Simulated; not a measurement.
```
! title: SiSn4Bi, from a guessed structure to a relaxed one
! method: DFT, r2SCAN, plane-wave PAW, files of the set soft_1, scalar-relativistic, no spin, cell and ions relaxed at zero pressure; PAW set soft_1 (and 1 further level or step)
! program: unnamed code
! settings of one run: cutoff 500 eV, 8×8×8 k-mesh, Fermi-Dirac occupations, smearing width 0.05 eV, PAW set soft 1
! cost: 2 runs, 2.7 min in all on 4 threads of Intel Xeon Platinum 8488C (Sapphire Rapids), shared host (the runs of this entry)
! notes: Bands cross the Fermi level, so it is a metal or semimetal at this level. The electron count is odd, which forces that without spin polarisation or a larger cell. Spin-orbit coupling is left out, which can matter for elements this heavy.
! space group, relaxed: Immm
! conventional cell: a = 3.748, b = 7.767, c = 11.422 Å; α = 90.0°, β = 90.0°, γ = 90.0°
! volume per atom: 27.71 Å³ (guess 25.45)
CELL_PARAMETERS angstrom
-1.87411 3.88351 5.71113
1.87411 -3.88351 5.71113
1.87411 3.88351 -5.71113
ATOMIC_POSITIONS crystal
Bi 0.00000 0.00000 0.00000
Sn 0.84548 0.63780 0.20768
Sn 0.15452 0.36220 0.79232
Sn 0.56987 0.36220 0.20768
Sn 0.43013 0.63780 0.79232
Si 0.50000 0.00000 0.50000
```

[Logs are printed without paths, hosts, clocks, repeated set-up lines and the standing remarks that a program may print on its own settings, such as how far it seeks lower states.]

[Hosts, paths, dates, database ids (printed as entryN), source tags and the programs' standing remarks are cut or masked in the printed files.]
